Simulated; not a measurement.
# Simulated STM of Fe(110)-(2x2)-Mn surface alloy, part 3 of 4

Wanted: filled- and empty-state images of Fe(110)-(2x2)-Mn surface alloy.

Plane-wave DFT, PBE, built-in PAW (the session's first sound run).

So far, work function, upper face (eV): step 2 (relaxing the slab) 4.70; step 3 (images and spectra) 4.69.

## 4. Another functional: hamiltonian.xc = "rpbe"

This step: plane-wave DFT, RPBE, built-in PAW; Tersoff-Hamann images, but for the change named below.

The geometry is kept and the functional is RPBE; other changes against the main runs: but for the change named below files.

File input.yaml:

```yaml
crystal:
  lattice:
    - [4.9709858177, 0.0, 0.0]
    - [1.6569952726, 4.6866903745, 0.0]
    - [0.0, 0.0, 23.500189386]
  atoms:
    - { symbol: Fe, position: [0.0, 0.0, 0.3616992127], spin: 2.5 }
    - { symbol: Fe, position: [0.0, 0.5, 0.3616992127], spin: 2.5 }
    - { symbol: Fe, position: [0.5, 0.0, 0.3616992127], spin: 2.5 }
    - { symbol: Fe, position: [0.5, 0.5, 0.3616992127], spin: 2.5 }
    - { symbol: Fe, position: [0.25, 0.25, 0.448055813], spin: 2.5 }
    - { symbol: Fe, position: [0.25, 0.75, 0.448055813], spin: 2.5 }
    - { symbol: Fe, position: [0.75, 0.25, 0.448055813], spin: 2.5 }
    - { symbol: Fe, position: [0.75, 0.75, 0.448055813], spin: 2.5 }
    - { symbol: Fe, position: [-0.0016271132, -0.0016271132, 0.5335257711], spin: 2.5 }
    - { symbol: Fe, position: [0.0043229374, 0.4956770626, 0.533212537], spin: 2.5 }
    - { symbol: Fe, position: [0.4956770626, 0.0043229374, 0.533212537], spin: 2.5 }
    - { symbol: Fe, position: [0.5016271132, 0.5016271132, 0.5335257711], spin: 2.5 }
    - { symbol: Fe, position: [0.25, 0.25, 0.6169264415], spin: 2.5 }
    - { symbol: Fe, position: [0.25, 0.75, 0.6160886017], spin: 2.5 }
    - { symbol: Fe, position: [0.75, 0.25, 0.6160886017], spin: 2.5 }
    - { symbol: Mn, position: [0.75, 0.75, 0.616593012], spin: 3.5 }
magnetization:
  spin_polarized: true
kpoints:
  mp_grid: { grid: [14, 14, 1] }
hamiltonian:
  xc: rpbe
scf:
  occupations: { method: fermi_dirac, width: 0.05 }
  convergence: { dr2_threshold: 1.0e-09 }
  n_extra_bands: 31
efield:
  axis: 3
  dipole_correction: true
  ramp_position: 0.97
  ramp_width: 0.06
output:
  band_densities: [{ e_range: [-0.5, 0] }, { e_range: [0, 0.5] }]
  write_potential: true
  write_density: true
  volumetric_format: npy
```

The run is started by

```
$ dft run input.yaml --threads 4 --pin off --max-ram 12288MiB --backend cpu --events-out ev --progress --plain --runs-dir out
```

Numbers of over 12 decimals in the logs are rounded to 6 here.

The program printed:

```text
[...]
Crystal: 16 atoms, lattice volume = 547.495 Å³
Basis set: ecut = 420 eV, 10759 PW (Γ)
Bands: 159, of which v1, the nominal top of the filled ones, is band 128 counted from 1 (127 counted from 0)
Symmetry: 4 space group operations
k-points: 57 of 196
[...]
Starting moments: Σ|m| = 41 μB on 16 of 16 sites
[...]
SCF iter   1: F=—  HF=-71170.224542 eV  |F-HF|=—  |Δ(HF+E_count)|=         —  Δρ=4.12e-2 (↑2.43e-2 ↓4.12e-2)  dr2=3.30e1  dr2_m=3.77e0  M=39.423 μB ∫|m|=39.800 μB  β_m=1.00  ethr=3.10e-3  p=0.000 e·Å  D=6.86e-7 V/Å  ΔV_dip=-0.00 eV  dr2_dipole=4.68e-2  V_vac-E_F(+/−)=7.32/7.32 eV  ⟨swp⟩=8.2  Hψ=89445  notcnv=0  defer=20
[...]
SCF iter  31: F=-71176.252358 eV  HF=-71176.252358 eV  |F-HF|=1.46e-10  |Δ(HF+E_count)|=  5.82e-11  Δρ=8.80e-8 (↑7.28e-8 ↓8.80e-8)  dr2=1.05e-10  dr2_m=8.71e-12  M=-33.943 μB ∫|m|=42.944 μB  ethr=1.00e-12  p=0.007 e·Å  D=2.34e-3 V/Å  ΔV_dip=-0.06 eV  dr2_dipole=2.54e-13  V_vac-E_F(+/−)=4.53/4.58 eV  ⟨swp⟩=9.9  Hψ=66019  notcnv=0
SCF 1 converged in 31 iterations: F = -71176.252358 eV  dr2 = 1.05e-10
[...]
SCF converged after 31 iterations
Magnetization: -33.9428 μB (110.5286 up, 144.4714 down)
Absolute magnetization: 42.9457 μB (∫|ρ↑−ρ↓|, with the PAW one-centre terms)
[...]
Per-site moments (μB) at R_I (Å): [(-2.709715, 1.025266), (-2.709580, 1.025266), (-2.709580, 1.025266), (-2.709715, 1.025266), (-2.470715, 1.009861), (-2.462174, 1.018275), (-2.462174, 1.018275), (-2.501136, 1.021790), (-2.352898, 0.995480), (-2.287301, 0.998460), (-2.287301, 0.998460), (-2.352898, 0.995480), (-2.585142, 0.998460), (-2.485965, 0.995480), (-2.485965, 0.995480), (3.267361, 1.007930)]
Free energy (F): -71176.252358 eV
[...]
Internal energy: -71176.132264 eV  (E = F + TS)
E sigma→0 (E₀):  -71176.192311 eV
Entropy (-TS):   -0.120094 eV (-7.506 meV/atom)
Fermi energy:    3.350385 eV
Dipole field:    D = 0.002344 V/Å  (p = 0.007093 e·Å, saw-weighted, corrected)
Work function:   Φ+ = 4.5279 eV   Φ− = 4.5830 eV
[...]
--- Band table (eV; the first three rows and the last of 114) ---
  k-point 0 ↑: bands = [... 124 lower, 4.9460, 4.9699, 4.9804, 4.9852, 5.0066, 5.0452, 5.0472, 5.0520, ... 27 higher]
  k-point 1 ↑: bands = [... 124 lower, 4.9290, 4.9406, 4.9709, 4.9871, 5.0060, 5.0375, 5.0517, 5.0529, ... 27 higher]
  k-point 2 ↑: bands = [... 124 lower, 4.8613, 4.9008, 4.9265, 4.9632, 4.9991, 5.0068, 5.0493, 5.0759, ... 27 higher]
  k-point 56 ↓: bands = [... 124 lower, 1.8595, 1.9348, 1.9456, 1.9958, 2.0184, 2.1057, 2.1075, 2.1723, ... 27 higher]
--- Band densities, each state counted as filled ---
  window                                       electrons  max residual (eV)  cut levels
  e_range: [-0.5, 0]                 6.505102 + 4.913265             5.4e-6           0
  e_range: [0, 0.5]                  4.693878 + 2.428571             4.7e-6           0
```

Wall time 32 min (4 threads of Arm Neoverse V1, shared host); peak memory 9.4 GiB.

This step gave:

```
energy at zero smearing        : -71176.1923 eV
total moment                   : -33.94 μB
work function, upper face      : 4.528 eV
work function, lower face      : 4.583 eV
dipole along the normal        : 0.007093 e·Å
decay constant at -0.5 V       : 1.115 Å⁻¹
decay constant at +0.5 V       : 1.055 Å⁻¹
step between the vacuum levels : -0.05511 eV
```

Tip height over the top atom over a1 and a2. Constant current at the density 9.028e-04 e/Å^3, sample bias -0.5 V.

Ten even steps from '_' (2.469 Å) to '@' (2.538 Å):
```
--++****++==--::::----======--::::::
::::--==----::..::--==++****++==::::
............____..::==**##%%##**==::
..________________::==**%%@@@@##++--
::________________..--++##@@@@%%**==
::..____............::==**##%%##**==
--::..::----==--::::::::==++****++==
--::::--==++****++--::::::--======--
------==**##%%%%##++--::....::::----
----==++**%%@@@@%%##++::..____..::::
--==++**##%%@@@@@@%%**--..______..::
==++****##%%@@@@@@%%**==..______::--
****########%%%%%%##++--..____..--==
##%%%%%%########****==--..____..--++
%%@@@@@@%%##****++==--::______..==**
%%@@@@@@%%##**++==--::..______..--**
##%%@@@@%%**++==----::::..____..::++
++##%%%%##**==----------::::....::--
```
Columns: a1 from 0 to 0.944; rows upwards: a2 from 0 to 0.944.

Tip height over the top atom over a1 and a2. Constant current at the density 9.042e-04 e/Å^3, sample bias -0.5 V, tip polarisation 0.4 along the up spin.

Ten even steps from '_' (2.40 Å) to '@' (2.62 Å):
```
----============++++**####**++==----
--::::::::::----==++##%%%%%%##**==--
--::..........::==++##%%@@@@%%##**==
--::..________..--==**%%@@@@@@%%##++
==--..________..::--++##%%@@@@@@%%**
++==::..........::--==**##%%@@@@%%##
++==----::::::::::----==**##%%%%%%##
++++============--------==++**####**
++++======++++++++==--------==++++++
++======++++****++++--::::::--====++
==========++******++==::......::--==
============++****++==::..____..--==
==++==========++++++==::..____..::==
++++++==========++====::..____..::==
++****++==============--..____..::==
++******++============--::......::==
++++****++++======++++====--::::::--
==++++++++======++++++++++==--------
```
Columns: a1 from 0 to 0.944; rows upwards: a2 from 0 to 0.944.

Tip height over the top atom over a1 and a2. Constant current at the density 9.758e-04 e/Å^3, sample bias +0.5 V.

Ten even steps from '_' (2.38 Å) to '@' (2.58 Å):
```
++**##########**++==--::::::::::--==
==++**********++==--::::........::--
--==++++****++++==--::..________..::
--==++++++++++++==--::..________..::
--==++++++++++++==--::..________..::
--==++++****++++==--::..________..::
--==++**********++==--::........::::
==++**##########**++==--::::::::::--
++**####%%%%%%####**++==----------==
****##%%%%@@@@%%%%##**++==========++
####%%%%@@@@@@@@%%####**++++++++++**
##%%%%@@@@@@@@@@@@%%##**++++++++**##
%%%%@@@@@@@@@@@@@@%%##****++++****##
%%@@@@@@@@@@@@@@%%%%##****++++****##
%%@@@@@@@@@@@@%%%%####**++++++++**##
##%%@@@@@@@@%%%%####**++++++++++**##
##%%%%@@@@%%%%##****++==========++**
**####%%%%%%####**++==----------==++
```
Columns: a1 from 0 to 0.944; rows upwards: a2 from 0 to 0.944.

Tip height over the top atom over a1 and a2. Constant current at the density 1.034e-03 e/Å^3, sample bias +0.5 V, tip polarisation 0.4 along the up spin.

Values in Å, 12 rows by 16 columns, each cell a mean:
```
2.48 2.50 2.51 2.51 2.52 2.51 2.51 2.50 2.49 2.48 2.47 2.46 2.45 2.44 2.45 2.46
2.46 2.47 2.47 2.47 2.48 2.48 2.48 2.48 2.47 2.47 2.46 2.46 2.45 2.44 2.44 2.44
2.45 2.45 2.45 2.45 2.45 2.45 2.45 2.45 2.45 2.45 2.45 2.45 2.45 2.45 2.45 2.45
2.46 2.47 2.47 2.46 2.46 2.46 2.46 2.46 2.45 2.44 2.44 2.45 2.45 2.46 2.46 2.46
2.49 2.49 2.50 2.50 2.51 2.50 2.50 2.49 2.47 2.45 2.44 2.44 2.45 2.46 2.47 2.48
2.50 2.51 2.53 2.54 2.54 2.54 2.54 2.52 2.50 2.47 2.45 2.45 2.45 2.46 2.48 2.49
2.52 2.54 2.55 2.56 2.57 2.57 2.57 2.56 2.53 2.50 2.47 2.46 2.45 2.47 2.48 2.50
2.54 2.55 2.56 2.57 2.58 2.58 2.58 2.57 2.55 2.51 2.48 2.46 2.45 2.46 2.49 2.51
2.55 2.57 2.58 2.58 2.58 2.58 2.58 2.57 2.55 2.52 2.49 2.46 2.45 2.46 2.49 2.52
2.55 2.57 2.58 2.58 2.58 2.57 2.57 2.56 2.54 2.52 2.49 2.46 2.45 2.46 2.49 2.52
2.54 2.56 2.58 2.58 2.57 2.56 2.55 2.54 2.52 2.50 2.48 2.46 2.45 2.46 2.48 2.51
2.52 2.54 2.55 2.56 2.56 2.55 2.54 2.52 2.51 2.49 2.48 2.46 2.45 2.45 2.46 2.49
```
Columns: a1 from 0 to 0.944; rows upwards: a2 from 0 to 0.944.

Site moment by atom:

| atom | site moment (μB) |
| --- | --- |
| Fe1 | -2.71 |
| Fe2 | -2.71 |
| Fe3 | -2.71 |
| Fe4 | -2.71 |
| Fe5 | -2.47 |
| Fe6 | -2.46 |
| Fe7 | -2.46 |
| Fe8 | -2.50 |
| Fe9 | -2.35 |
| Fe10 | -2.29 |
| Fe11 | -2.29 |
| Fe12 | -2.35 |
| Fe13 | -2.59 |
| Fe14 | -2.49 |
| Fe15 | -2.49 |
| Mn16 | 3.27 |

The work function comes to 4.53 eV, -0.16 eV from the first level.

## 5. Another functional: hamiltonian.xc = "lda"

This step: plane-wave DFT, LDA, built-in PAW; Tersoff-Hamann images, but for the change named below.

The geometry is kept and the functional is LDA; other changes against the main runs: but for the change named below files.

Edit input.yaml of step 4 so:

```diff
@@ -27,3 +27,3 @@
 hamiltonian:
-  xc: rpbe
+  xc: lda
 scf:
```

The program printed:

```text
[...]
Crystal: 16 atoms, lattice volume = 547.495 Å³
Basis set: ecut = 420 eV, 10759 PW (Γ)
Bands: 159, of which v1, the nominal top of the filled ones, is band 128 counted from 1 (127 counted from 0)
Symmetry: 4 space group operations
k-points: 57 of 196
[...]
Starting moments: Σ|m| = 41 μB on 16 of 16 sites
[...]
SCF iter   1: F=—  HF=-70127.228918 eV  |F-HF|=—  |Δ(HF+E_count)|=         —  Δρ=3.89e-2 (↑3.89e-2 ↓3.86e-2)  dr2=3.30e1  dr2_m=3.97e0  M=35.797 μB ∫|m|=36.016 μB  β_m=1.00  ethr=3.10e-3  p=0.000 e·Å  D=6.86e-7 V/Å  ΔV_dip=-0.00 eV  dr2_dipole=2.47e-2  V_vac-E_F(+/−)=7.69/7.69 eV  ⟨swp⟩=8.4  Hψ=90939  notcnv=0  defer=17
[...]
SCF iter  31: F=-70129.864131 eV  HF=-70129.864131 eV  |F-HF|=1.46e-10  |Δ(HF+E_count)|=   2.02e-8  Δρ=7.31e-9 (↑6.78e-9 ↓7.31e-9)  dr2=1.99e-12  dr2_m=1.39e-13  M=33.126 μB ∫|m|=40.478 μB  ethr=1.00e-12  p=0.008 e·Å  D=2.71e-3 V/Å  ΔV_dip=-0.06 eV  dr2_dipole=2.52e-13  V_vac-E_F(+/−)=5.04/5.10 eV  ⟨swp⟩=1.4  Hψ=41784  notcnv=0
SCF 1 converged in 31 iterations: F = -70129.864131 eV  dr2 = 1.99e-12
[...]
SCF converged after 31 iterations
Magnetization: 33.1258 μB (144.0629 up, 110.9371 down)
Absolute magnetization: 40.4777 μB (∫|ρ↑−ρ↓|, with the PAW one-centre terms)
[...]
Per-site moments (μB) at R_I (Å): [(2.586181, 1.025266), (2.589309, 1.025266), (2.589309, 1.025266), (2.586181, 1.025266), (2.366098, 1.009861), (2.352618, 1.018275), (2.352618, 1.018275), (2.394410, 1.021790), (2.256528, 0.995480), (2.160723, 0.998460), (2.160723, 0.998460), (2.256528, 0.995480), (2.496715, 0.998460), (2.354636, 0.995480), (2.354636, 0.995480), (-2.970974, 1.007930)]
Free energy (F): -70129.864131 eV
[...]
Internal energy: -70129.721650 eV  (E = F + TS)
E sigma→0 (E₀):  -70129.792891 eV
Entropy (-TS):   -0.142481 eV (-8.905 meV/atom)
Fermi energy:    2.822380 eV
Dipole field:    D = 0.002707 V/Å  (p = 0.008192 e·Å, saw-weighted, corrected)
Work function:   Φ+ = 5.0371 eV   Φ− = 5.1007 eV
[...]
--- Band table (eV; the first three rows and the last of 114) ---
  k-point 0 ↑: bands = [... 124 lower, 1.7946, 1.8394, 1.8973, 1.9120, 1.9295, 2.1634, 2.1719, 2.1744, ... 27 higher]
  k-point 1 ↑: bands = [... 124 lower, 1.8071, 1.8285, 1.8653, 1.9066, 1.9141, 2.0572, 2.1196, 2.1476, ... 27 higher]
  k-point 2 ↑: bands = [... 124 lower, 1.8009, 1.8179, 1.8689, 1.8871, 1.9031, 1.9261, 2.0111, 2.0806, ... 27 higher]
  k-point 56 ↓: bands = [... 124 lower, 3.5383, 3.5387, 3.5677, 3.7163, 3.7384, 3.7967, 3.8173, 3.8188, ... 27 higher]
--- Band densities, each state counted as filled ---
  window                                       electrons  max residual (eV)  cut levels
  e_range: [-0.5, 0]                 5.857143 + 6.071429             5.5e-6           0
  e_range: [0, 0.5]                  2.933673 + 5.178571             5.3e-6           0
```

Elapsed: 32 min, on 4 threads; peak memory 9.4 GiB; 2.1 h of CPU time.

This step gave:

```yaml
energy_at_zero_smearing: -70129.7929 eV
total_moment: 33.13 μB
work_function_upper_face: 5.037 eV
work_function_lower_face: 5.101 eV
dipole_along_the_normal: 0.008192 e·Å
decay_constant_at_minus_0p5_v: 1.198 Å⁻¹
decay_constant_at_plus_0p5_v: 1.149 Å⁻¹
step_between_the_vacuum_levels: -0.06364 eV
```

Tip height over the top atom over a1 and a2. Constant current at the density 8.957e-04 e/Å^3, sample bias -0.5 V.

Ten even steps from '0' (2.475 Å) to '9' (2.557 Å):
```
123332100123444321
111211000235676532
100000000246898753
200000000247999864
200000000246899974
200000000135789864
200011211123567653
100123332112344432
001234443211122221
011234554321000000
112345555431000000
223445555432000001
334455554431000012
445555443321000013
455554432210000023
455554321100000013
345543211000000012
234443210012222111
```
Columns: a1 from 0 to 0.944; rows upwards: a2 from 0 to 0.944.

Tip height over the top atom over a1 and a2. Constant current at the density 8.867e-04 e/Å^3, sample bias -0.5 V, tip polarisation 0.4 along the up spin.

Values in Å, 12 rows by 16 columns, each cell a mean:
```
2.514 2.520 2.523 2.521 2.511 2.497 2.480 2.464 2.452 2.450 2.454 2.465 2.478 2.489 2.499 2.506
2.506 2.516 2.524 2.526 2.521 2.509 2.492 2.476 2.463 2.457 2.458 2.463 2.472 2.481 2.489 2.497
2.490 2.503 2.516 2.525 2.528 2.523 2.511 2.497 2.484 2.476 2.471 2.469 2.470 2.471 2.475 2.480
2.473 2.486 2.501 2.516 2.525 2.527 2.522 2.511 2.499 2.490 2.483 2.476 2.470 2.464 2.462 2.464
2.455 2.468 2.484 2.501 2.515 2.523 2.524 2.519 2.511 2.504 2.496 2.486 2.475 2.463 2.453 2.450
2.455 2.466 2.481 2.496 2.508 2.517 2.521 2.520 2.517 2.512 2.505 2.496 2.483 2.469 2.457 2.450
2.469 2.480 2.493 2.504 2.512 2.517 2.518 2.520 2.520 2.521 2.519 2.512 2.502 2.487 2.474 2.466
2.486 2.496 2.508 2.517 2.522 2.522 2.519 2.518 2.519 2.523 2.526 2.524 2.517 2.506 2.494 2.486
2.506 2.510 2.519 2.527 2.530 2.526 2.519 2.511 2.509 2.513 2.520 2.527 2.528 2.524 2.516 2.508
2.516 2.516 2.520 2.525 2.526 2.522 2.512 2.501 2.494 2.496 2.505 2.516 2.524 2.527 2.525 2.520
2.521 2.519 2.518 2.517 2.514 2.507 2.496 2.482 2.472 2.472 2.480 2.493 2.507 2.517 2.521 2.522
2.519 2.520 2.519 2.515 2.507 2.496 2.482 2.468 2.458 2.455 2.463 2.477 2.491 2.503 2.511 2.516
```
Columns: a1 from 0 to 0.944; rows upwards: a2 from 0 to 0.944.

Tip height over the top atom over a1 and a2. Constant current at the density 9.700e-04 e/Å^3, sample bias +0.5 V.

Ten even steps from '0' (2.34 Å) to '9' (2.62 Å):
```
456777765432211123
345677654321100012
345666654321000001
245666654310000001
345666654210000001
345666654310000012
345677654321000112
456777765432111223
556788876543323334
567888887654444445
678899988765555556
788999998876666667
889999998877666677
889999998877666677
889999988776666667
788999887665555556
678888876554444445
567888765543332334
```
Columns: a1 from 0 to 0.944; rows upwards: a2 from 0 to 0.944.

Tip height over the top atom over a1 and a2. Constant current at the density 9.040e-04 e/Å^3, sample bias +0.5 V, tip polarisation 0.4 along the up spin.

Ten even steps from '0' (2.32 Å) to '9' (2.60 Å):
```
567788765433222334
567777765432111223
456777765421000123
456787765421000012
456778765421000012
456777765432100012
456777776532211123
456788776543322233
567788876655444444
677888887666555555
778899988777666666
788999998877777777
889999998887787778
889999998887778778
889999988777777777
788999887766666677
678888877655555566
667888776544444455
```
Columns: a1 from 0 to 0.944; rows upwards: a2 from 0 to 0.944.

Site moment by atom:

| atom | site moment (μB) |
| --- | --- |
| Fe1 | 2.59 |
| Fe2 | 2.59 |
| Fe3 | 2.59 |
| Fe4 | 2.59 |
| Fe5 | 2.37 |
| Fe6 | 2.35 |
| Fe7 | 2.35 |
| Fe8 | 2.39 |
| Fe9 | 2.26 |
| Fe10 | 2.16 |
| Fe11 | 2.16 |
| Fe12 | 2.26 |
| Fe13 | 2.50 |
| Fe14 | 2.35 |
| Fe15 | 2.35 |
| Mn16 | -2.97 |

The work function comes to 5.04 eV, +0.35 eV from the first level.

(Part 3 of 4 ends here.)

[Logs are printed without paths, hosts, clocks, repeated set-up lines and the standing remarks that a program may print on its own settings, such as how far it seeks lower states.]

[Hosts, paths, dates, database ids (printed as entryN), source tags and the programs' standing remarks are cut or masked in the printed files.]
